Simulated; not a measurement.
## Simulated STM of Ir(511)

What would an STM show on Ir(511) at several biases?

Main program and level: unnamed code; plane-wave DFT, PBE, built-in PAW, in the first sound run; inputs show where later runs differ.

## (1) Set-up

The cell holds 11 atoms: 11 Ir. Cell: a = 2.715 Å, b = 7.184 Å, c = 24.390 Å, α = 90.0°, β = 90.0°, γ = 100.9°. Vacuum lies along c.

## (2) Relaxation

The structure is relaxed first, because levels and dipoles at a surface follow the positions of the outer atoms.

input.yaml

```yaml
crystal:
  lattice:
    - [2.71529004, 0.0, 0.0]
    - [-1.35764502, 7.05453046, 0.0]
    - [0.0, 0.0, 24.3900834456]
  atoms:
    - { symbol: Ir, position: [0.55555556, 0.11111111, 0.3485022927] }
    - { symbol: Ir, position: [0.74074074, 0.48148148, 0.3788018342] }
    - { symbol: Ir, position: [0.92592593, 0.85185185, 0.4091013756] }
    - { symbol: Ir, position: [0.11111111, 0.22222222, 0.4394009171] }
    - { symbol: Ir, position: [0.2962963, 0.59259259, 0.4697004585] }
    - { symbol: Ir, position: [0.48148148, 0.96296296, 0.5] }
    - { symbol: Ir, position: [0.66666667, 0.33333333, 0.5302995415] }
    - { symbol: Ir, position: [0.85185185, 0.7037037, 0.5605990829] }
    - { symbol: Ir, position: [0.03703704, 0.07407407, 0.5908986244] }
    - { symbol: Ir, position: [0.22222222, 0.44444444, 0.6211981658] }
    - { symbol: Ir, position: [0.40740741, 0.81481481, 0.6514977073] }
kpoints:
  mp_grid: { grid: [10, 4, 1] }
hamiltonian:
  xc: pbe
scf:
  occupations: { method: fermi_dirac, width: 0.1 }
  convergence: { dr2_threshold: 1.0e-08 }
efield:
  axis: 3
  dipole_correction: true
  ramp_position: 0.97
  ramp_width: 0.06
relax:
  f_tol: 0.015
  max_steps: 90
  constraints: [{ sites: [0, 1, 2] }]
output:
  write_potential: true
  write_density: true
  volumetric_format: npy
```

Command:

```console
$ dft run input.yaml --threads 4 --pin off --max-ram 12288MiB --backend cpu --events-out ev --progress --plain --runs-dir out
```

Numbers of over 12 decimals in the logs are rounded to 6 here.

Output:

```text
Warning: crystal.symmetry: narrowed to the stabiliser of the k-point mesh — unitary ops 2 → 1; excluded 1 operation that carries a point of the 10×4×1 mesh (shift [0, 0, 0]) off the mesh (the run samples exactly the mesh kpoints.mp_grid names, as under crystal.symmetry.detect: false, and its converged state has the mesh's symmetry, not the crystal's; ε∞, the Born charges and the force constants of a linear response (`dielectric:` by the response, `phonons.method: dfpt`) are averaged over those of the crystal's operations that the state keeps within a tolerance, where `mesh_tensors`, `unaveraged_element` or `gamma_mean_max_change_ev_ang2` stands beside them; [rest of the remark cut]
Engine: dft, aarch64-unknown-linux-gnu
Pseudopotentials: kind: paw
Pseudopotential: Ir, paw, valence charge 17, recommended cutoff 420 eV (normal), Ir.paw
Functional definition: PBE
  parameter kappa = 0.804
  parameter beta = 0.066725
  exchange = pbe_x(kappa = kappa, mu = beta*pi^2/3)
  correlation = pbe_c(beta = beta)
Crystal: 11 atoms, lattice volume = 467.194 Å³
Basis set: ecut = 420 eV, 9163 PW (Γ), exchange–correlation on 40×100×360 points (8 copies of the dense FFT grid, shifted against one another)
Bands: 113, of which v1, the nominal top of the filled ones, is band 94 counted from 1 (93 counted from 0)
Symmetry: 1 space group operations
k-points: 22 of 40 (time reversal used)
Non-local potential: Ir, projectors of the file, l = 0: 3, l = 1: 2, l = 2: 2, l = 3: 1
PAW form: soft (Blöchl's): semilocal exchange-correlation on the pseudo side does not see the compensation charge
PAW one-centre angular grid: Ir, 590 points (default); XC on 64 Gauss nodes
Initial density: superposition of atomic densities (neutral atoms: chi_scale 0, normalization atom), corrected by the library's trained network
Initial wavefunctions: pseudopotential atomic-orbital guess
Functional: x = pbe(κ = 0.804, μ = 0.219515), c = pbe(β = 0.066725)
SCF iter   1: F=—  HF=-131281.413284 eV  |F-HF|=—  |Δ(HF+E_count)|=         —  Δρ=7.40e-3  dr2=1.65e0  ethr=1.77e-3  p=-0.000 e·Å  D=-3.01e-14 V/Å  ΔV_dip=0.00 eV  dr2_dipole=4.08e-7  V_vac-E_F(+/−)=4.98/4.98 eV  ⟨swp⟩=8.5  Hψ=10715  notcnv=0  defer=25
efield: sawtooth ramp at fractional position 0.9700 (set: `efield.ramp_position`, or a place that a band, a saddle search or an elastic batch's reference lends), width 0.0600; the density the first Hamiltonian is built on has a dipole p = -0.000 e·Å; the dipole correction subtracts the counter field D = -3.01e-14 V/Å, which shifts the + side's vacuum level by +0.00 eV against the − side's; the planar-averaged density in the ramp window peaks in size at 7.7e-6 e/Å³
preconditioner: auto → LDOS  [metal: Δε(μ)=0.012 eV  Ē_g=5.948 eV  σ=0.100 eV  W_gap=0.03  n_scr=74 (ndim 8)  ℏωp=17.1 eV  f_vac=0.592  D(μ)=14.60/eV (n_scr^D=90)  β→1.0]
SCF iter   2: F=—  HF=-131281.377869 eV  |F-HF|=—  |Δ(HF+E_count)|=   3.54e-2  Δρ=3.01e-3  dr2=5.55e-2  ethr=8.83e-4  p=0.000 e·Å  D=2.41e-5 V/Å  ΔV_dip=-0.00 eV  dr2_dipole=1.46e-6  V_vac-E_F(+/−)=5.23/5.23 eV  ⟨swp⟩=2.3  Hψ=3058  notcnv=0  defer=51
SCF iter   3: F=—  HF=-131281.378171 eV  |F-HF|=—  |Δ(HF+E_count)|=   3.02e-4  Δρ=2.09e-3  dr2=4.77e-2  ethr=2.97e-5  p=-0.000 e·Å  D=-3.29e-5 V/Å  ΔV_dip=0.00 eV  dr2_dipole=1.58e-7  V_vac-E_F(+/−)=5.23/5.23 eV  ⟨swp⟩=3.0  Hψ=5287  notcnv=0  defer=51
SCF iter   4: F=—  HF=-131281.368076 eV  |F-HF|=—  |Δ(HF+E_count)|=   1.01e-2  Δρ=3.31e-4  dr2=9.67e-4  ethr=2.55e-5  p=0.000 e·Å  D=3.31e-6 V/Å  ΔV_dip=-0.00 eV  dr2_dipole=6.03e-9  V_vac-E_F(+/−)=5.27/5.27 eV  ⟨swp⟩=2.1  Hψ=3617  notcnv=0  defer=51
SCF iter   5: F=—  HF=-131281.367994 eV  |F-HF|=—  |Δ(HF+E_count)|=   8.15e-5  Δρ=1.23e-4  dr2=2.14e-4  ethr=5.17e-7  p=-0.000 e·Å  D=-1.10e-6 V/Å  ΔV_dip=0.00 eV  dr2_dipole=3.73e-9  V_vac-E_F(+/−)=5.28/5.28 eV  ⟨swp⟩=3.0  Hψ=4750  notcnv=0  defer=51
SCF iter   6: F=—  HF=-131281.368005 eV  |F-HF|=—  |Δ(HF+E_count)|=   1.04e-5  Δρ=5.58e-5  dr2=3.87e-5  ethr=1.14e-7  p=-0.000 e·Å  D=-6.30e-7 V/Å  ΔV_dip=0.00 eV  dr2_dipole=4.47e-10  V_vac-E_F(+/−)=5.29/5.29 eV  ⟨swp⟩=2.0  Hψ=3545  notcnv=0  defer=51
SCF iter   7: F=—  HF=-131281.368001 eV  |F-HF|=—  |Δ(HF+E_count)|=   3.19e-6  Δρ=1.85e-5  dr2=3.13e-6  ethr=2.07e-8  p=-0.000 e·Å  D=-2.22e-7 V/Å  ΔV_dip=0.00 eV  dr2_dipole=1.67e-10  V_vac-E_F(+/−)=5.29/5.29 eV  ⟨swp⟩=2.0  Hψ=3601  notcnv=0  defer=51
SCF iter   8: F=—  HF=-131281.368559 eV  |F-HF|=—  |Δ(HF+E_count)|=   5.58e-4  Δρ=6.37e-6  dr2=3.13e-7  ethr=1.68e-9  p=0.000 e·Å  D=2.60e-7 V/Å  ΔV_dip=-0.00 eV  dr2_dipole=5.98e-12  V_vac-E_F(+/−)=5.30/5.30 eV  ⟨swp⟩=2.6  Hψ=4515  notcnv=0  defer=50
SCF iter   9: F=—  HF=-131281.368560 eV  |F-HF|=—  |Δ(HF+E_count)|=   5.40e-7  Δρ=2.21e-6  dr2=4.34e-8  ethr=1.68e-10  p=-0.000 e·Å  D=-1.45e-8 V/Å  ΔV_dip=0.00 eV  dr2_dipole=7.04e-12  V_vac-E_F(+/−)=5.30/5.30 eV  ⟨swp⟩=2.5  Hψ=3942  notcnv=0  defer=50
SCF iter  10: F=-131281.368560 eV  HF=-131281.368560 eV  |F-HF|=2.05e-8  |Δ(HF+E_count)|=   5.54e-8  Δρ=8.21e-7  dr2=4.26e-9  ethr=5.35e-12  p=0.000 e·Å  D=8.37e-8 V/Å  ΔV_dip=-0.00 eV  dr2_dipole=8.78e-12  V_vac-E_F(+/−)=5.30/5.30 eV  ⟨swp⟩=10.6  Hψ=18088  notcnv=0
SCF 1 converged in 10 iterations: F = -131281.368560 eV  dr2 = 4.26e-9
  greatest PAW one-centre occupation: 1.000 electrons in one spin orbital (limit 2), on the Ir atom at site 5 (counted from 0), in its partial waves of l = 0
relax step   1: F+E_penalty+E_count = -131281.36855973 eV  Δ(F+E_penalty+E_count) = +0.000e0 eV  max|allowed force component| = 1.087e0 eV/Å  Δτ_max = 0.0000 Å  (10 SCF iters, accepted)
Initial density: handed on by an earlier stage of this run
Initial wavefunctions: those handed on with the density
iter 1 solved again at ethr=1.29e-3 eV; its pass at ethr=3.10e-3 eV (dr2=2.40e0 eV) is discarded
SCF iter   1: F=—  HF=-131281.560142 eV  |F-HF|=—  |Δ(HF+E_count)|=         —  Δρ=1.08e-2  dr2=1.88e0  ethr=1.29e-3  p=0.000 e·Å  D=6.83e-7 V/Å  ΔV_dip=-0.00 eV  dr2_dipole=4.56e-1  V_vac-E_F(+/−)=5.27/5.27 eV  ⟨swp⟩=1.5  Hψ=8470  notcnv=0  defer=48
efield: sawtooth ramp at fractional position 0.9700 (set: `efield.ramp_position`, or a place that a band, a saddle search or an elastic batch's reference lends), width 0.0600; the density the first Hamiltonian is built on has a dipole p = 0.000 e·Å; the dipole correction subtracts the counter field D = 6.83e-7 V/Å, which shifts the + side's vacuum level by -0.00 eV against the − side's; the planar-averaged density in the ramp window peaks in size at 2.8e-6 e/Å³
[...]
SCF iter   9: F=-131281.551100 eV  HF=-131281.551100 eV  |F-HF|=2.01e-8  |Δ(HF+E_count)|=   7.51e-8  Δρ=8.49e-7  dr2=9.49e-9  ethr=5.35e-12  p=-0.006 e·Å  D=-2.39e-3 V/Å  ΔV_dip=0.06 eV  dr2_dipole=1.64e-10  V_vac-E_F(+/−)=5.34/5.29 eV  ⟨swp⟩=10.9  Hψ=18535  notcnv=0
SCF 3 converged in 9 iterations: F = -131281.551100 eV  dr2 = 9.49e-9
relax step   3: F+E_penalty+E_count = -131281.55110015 eV  Δ(F+E_penalty+E_count) = -8.483e-2 eV  max|allowed force component| = 1.316e-1 eV/Å  Δτ_max = 0.0638 Å  (9 SCF iters, accepted)
[...]
relax step   4: F+E_penalty+E_count = -131281.55237545 eV  Δ(F+E_penalty+E_count) = -1.275e-3 eV  max|allowed force component| = 2.507e-2 eV/Å  Δτ_max = 0.0097 Å  (8 SCF iters, accepted)
[...]
relax step   5: F+E_penalty+E_count = -131281.55222556 eV  Δ(F+E_penalty+E_count) = +1.499e-4 eV  max|allowed force component| = 3.481e-2 eV/Å  Δτ_max = 0.0101 Å  (8 SCF iters, rejected (line search))
SCF iter   1: F=—  HF=-131281.552046 eV  |F-HF|=—  |Δ(HF+E_count)|=         —  Δρ=3.96e-4  dr2=2.09e-3  ethr=1.34e-5  p=-0.007 e·Å  D=-2.77e-3 V/Å  ΔV_dip=0.07 eV  dr2_dipole=6.14e-4  V_vac-E_F(+/−)=5.35/5.28 eV  ⟨swp⟩=2.0  Hψ=4484  notcnv=0  defer=48
efield: sawtooth ramp at fractional position 0.9700 (set: `efield.ramp_position`, or a place that a band, a saddle search or an elastic batch's reference lends), width 0.0600; the density the first Hamiltonian is built on has a dipole p = -0.007 e·Å; the dipole correction subtracts the counter field D = -2.77e-3 V/Å, which shifts the + side's vacuum level by +0.07 eV against the − side's; the planar-averaged density in the ramp window peaks in size at 2.6e-6 e/Å³
preconditioner: auto → LDOS  [metal: Δε(μ)=0.011 eV  Ē_g=6.076 eV  σ=0.100 eV  W_gap=0.03  n_scr=74 (ndim 8)  ℏωp=17.1 eV  f_vac=0.595  D(μ)=14.10/eV (n_scr^D=74)  β→1.0]
SCF iter   2: F=—  HF=-131281.551946 eV  |F-HF|=—  |Δ(HF+E_count)|=   9.92e-5  Δρ=9.80e-5  dr2=6.86e-5  ethr=1.12e-6  p=-0.007 e·Å  D=-2.68e-3 V/Å  ΔV_dip=0.07 eV  dr2_dipole=9.73e-6  V_vac-E_F(+/−)=5.35/5.28 eV  ⟨swp⟩=2.0  Hψ=3972  notcnv=0  defer=48
SCF iter   3: F=—  HF=-131281.551949 eV  |F-HF|=—  |Δ(HF+E_count)|=   3.09e-6  Δρ=7.21e-5  dr2=4.35e-5  ethr=3.67e-8  p=-0.007 e·Å  D=-2.73e-3 V/Å  ΔV_dip=0.07 eV  dr2_dipole=9.95e-9  V_vac-E_F(+/−)=5.35/5.28 eV  ⟨swp⟩=3.1  Hψ=5280  notcnv=0  defer=48
SCF iter   4: F=—  HF=-131281.551940 eV  |F-HF|=—  |Δ(HF+E_count)|=   9.52e-6  Δρ=1.36e-5  dr2=2.03e-6  ethr=2.33e-8  p=-0.007 e·Å  D=-2.68e-3 V/Å  ΔV_dip=0.07 eV  dr2_dipole=1.86e-10  V_vac-E_F(+/−)=5.35/5.28 eV  ⟨swp⟩=2.2  Hψ=3999  notcnv=0  defer=48
SCF iter   5: F=—  HF=-131281.552499 eV  |F-HF|=—  |Δ(HF+E_count)|=   5.59e-4  Δρ=4.03e-6  dr2=6.33e-8  ethr=1.09e-9  p=-0.007 e·Å  D=-2.67e-3 V/Å  ΔV_dip=0.07 eV  dr2_dipole=4.35e-9  V_vac-E_F(+/−)=5.35/5.28 eV  ⟨swp⟩=3.1  Hψ=5048  notcnv=0  defer=48
SCF iter   6: F=—  HF=-131281.552499 eV  |F-HF|=—  |Δ(HF+E_count)|=   2.35e-7  Δρ=1.39e-6  dr2=1.58e-8  ethr=5.35e-12  p=-0.007 e·Å  D=-2.66e-3 V/Å  ΔV_dip=0.06 eV  dr2_dipole=1.25e-13  V_vac-E_F(+/−)=5.35/5.28 eV  ⟨swp⟩=11.0  Hψ=18647  notcnv=0
SCF iter   7: F=-131281.552499 eV  HF=-131281.552499 eV  |F-HF|=6.64e-9  |Δ(HF+E_count)|=   5.11e-8  Δρ=5.64e-7  dr2=4.07e-9  ethr=5.35e-12  p=-0.007 e·Å  D=-2.66e-3 V/Å  ΔV_dip=0.06 eV  dr2_dipole=4.65e-13  V_vac-E_F(+/−)=5.35/5.28 eV  ⟨swp⟩=10.0  Hψ=16683  notcnv=0
SCF 6 converged in 7 iterations: F = -131281.552499 eV  dr2 = 4.07e-9
relax step   6: F+E_penalty+E_count = -131281.55249910 eV  Δ(F+E_penalty+E_count) = -1.236e-4 eV  max|allowed force component| = 2.916e-3 eV/Å  Δτ_max = 0.0042 Å  (7 SCF iters, accepted)
NSCF: frozen V_eff on 22 k-points
the band table was solved once a step of the walk had ended and its energy, with any forces and stress, was formed, with the checks that follow a solve (13090 applications of the Hamiltonian). They found nothing against the state; the energy, forces and stress were not computed again (output.eigenvalues in the input reference)
WARN: The output density's exchange-correlation potential varies sharply where the density is thin. Do not read a vacuum level from v_tot or v_xc, or from such a field of the output density. On a cell that repeats whose density bears no net charge and no dipole along the vacuum's axis use v_es (v_loc + v_h of the components); under efield.dipole_correction with no amplitude use v_es + v_field, which holds any externa [...]
SCF converged after 7 iterations
Free energy (F): -131281.552499 eV
Harris-Foulkes:  -131281.552499 eV  (|F-HF|=6.64e-9)
Internal energy: -131281.088485 eV  (E = F + TS)
E sigma→0 (E₀):  -131281.320492 eV
Entropy (-TS):   -0.464015 eV (-42.183 meV/atom)
Fermi energy:    5.004330 eV
Dipole field:    D = -0.002656 V/Å  (p = -0.006858 e·Å, saw-weighted, corrected)
Work function:   Φ+ = 5.3496 eV   Φ− = 5.2848 eV
Levels:          The Fermi level and band energies are counted from a zero that moves with the ramp; work functions are not
--- Per-component energies (eV) ---
  E_band       = -4712.297986
  E_kinetic    = 6837.916732
  E_local      = -311431.199281  (includes V_loc(G=0)·N_el)
  E_nonlocal   = 804.792454
  E_hartree    = 152456.944043
  E_xc         = -2936.480901
  E_vxc        = -3285.575199  (∫ρ·V_xc dr)
  E_paw        = -101458.329312  (= ΣΔE_a)
  E_vpaw       = -2552.109570  (= ΣTr[D̂ρ^β])
  E_aug_tail   = 0.000635  (compensation charges beyond the density's cutoff)
  E_efield     = 0.000009  (sawtooth field / dipole correction)
  E_vefield    = -0.012330  (∫n·V_field dr)
  E_ewald      = 124445.267137
  E_smearing   = -0.464015  (= −TS)
  E_closure    = -0.000000  (closes the sum)
  Σ components = -131281.552499   (vs F -131281.552499, Δ=0.00e0)
--- Forces (eV/Å), atoms counted from 1 ---
  atom   1  Ir     0.00196872    -0.08223776     0.76887729
  atom   2  Ir    -0.00012365    -0.09915785     0.14793830
  atom   3  Ir    -0.00191659     0.17980086    -0.91613768
  atom   4  Ir    -0.00008258     0.00061377    -0.00083155
  atom   5  Ir     0.00004645    -0.00003010     0.00079400
  atom   6  Ir     0.00019512    -0.00111267    -0.00212444
  atom   7  Ir    -0.00003946     0.00203181     0.00276489
  atom   8  Ir     0.00028625    -0.00082765     0.00126840
  atom   9  Ir     0.00039057     0.00199292    -0.00093311
  atom  10  Ir    -0.00065953    -0.00193935     0.00132194
  atom  11  Ir    -0.00006527     0.00086060    -0.00291580
  max |Σ_I F_I| component: 2.22e-5 eV/Å
--- Band table (eV; the first three rows and the last of 22) ---
  k-point 0: bands = [... 90 lower, 4.2767, 4.3978, 4.5529, 4.6638, 4.8884, 4.9954, 5.3833, 5.4165, ... 15 higher]
  k-point 1: bands = [... 90 lower, 4.4501, 4.5546, 4.8223, 4.8364, 4.8574, 5.0677, 5.1791, 5.1985, ... 15 higher]
  k-point 2: bands = [... 90 lower, 4.1892, 4.2569, 4.8931, 4.9284, 4.9700, 5.1343, 5.1745, 5.4538, ... 15 higher]
  k-point 21: bands = [... 90 lower, 5.3790, 5.5534, 5.5875, 5.7670, 5.9627, 6.1257, 6.2829, 6.4487, ... 15 higher]
--- Relaxed structure (6 steps of the walk, 5 accepted, 0 SCFs on fresh bases) ---
  F+E_penalty+E_count = -131281.55249910 eV   max|allowed force component| = 2.916e-3 eV/Å
  atoms:
    - { symbol: Ir, position: [0.555555555, 0.11111111, 0.348502] }
    - { symbol: Ir, position: [0.740741, 0.48148148, 0.3788018342] }
    - { symbol: Ir, position: [0.925925925, 0.85185185, 0.4091013756] }
    - { symbol: Ir, position: [0.113200, 0.225700, 0.437136] }
    - { symbol: Ir, position: [0.298149, 0.596587, 0.467624] }
    - { symbol: Ir, position: [0.482595, 0.964857, 0.500089] }
    - { symbol: Ir, position: [0.664453, 0.327561, 0.529754] }
    - { symbol: Ir, position: [0.849886, 0.699380, 0.559224] }
    - { symbol: Ir, position: [0.039221, 0.077602, 0.594368] }
    - { symbol: Ir, position: [0.223336, 0.445654, 0.617858] }
    - { symbol: Ir, position: [0.407005, 0.813540, 0.646330] }
```

Run time: 3.6 min. Hardware: 4 threads of Arm Neoverse V1, shared host; peak memory 1.7 GiB; 14 min of CPU time.

The steps of the relaxation:

```tsv
step	energy less that of the first step (eV)	largest force component (eV/Å)
1	0.0000	1.0871
2	-0.0977	1.2340
3	-0.1825	0.1316
4	-0.1838	0.0251
5	-0.1837	0.0348
6	-0.1839	0.0029
```

Relaxation step 5 was tried and not accepted.

The atoms that moved most (Å):

```tsv
atom	dx	dy	dz	length
Ir11	0.001	-0.009	-0.126	0.126
Ir9	0.001	0.025	0.085	0.088
Ir10	0.001	0.009	-0.081	0.082
Ir4	0.001	0.025	-0.055	0.060
Ir5	0.000	0.028	-0.051	0.058
Ir8	0.001	-0.031	-0.034	0.045
Ir7	0.002	-0.041	-0.013	0.043
Ir6	0.000	0.013	0.002	0.014
```

Numbers from this step:

```yaml
energy_at_zero_smearing: -131281.3205 eV
work_function_upper_face: 5.350 eV
work_function_lower_face: 5.285 eV
dipole_along_the_normal: -0.006858 e·Å
step_between_the_vacuum_levels: 0.06478 eV
```

The relaxation took 6 steps and lowered the energy by 0.18 eV; the largest force on the free atoms ends at 0.0029 eV/Å.

The work function of the upper face is 5.35 eV.

[end of part 1 of 4]

[Logs are printed without paths, hosts, clocks, repeated set-up lines and the standing remarks that a program may print on its own settings, such as how far it seeks lower states.]

[Hosts, paths, dates, database ids (printed as entryN), source tags and the programs' standing remarks are cut or masked in the printed files.]
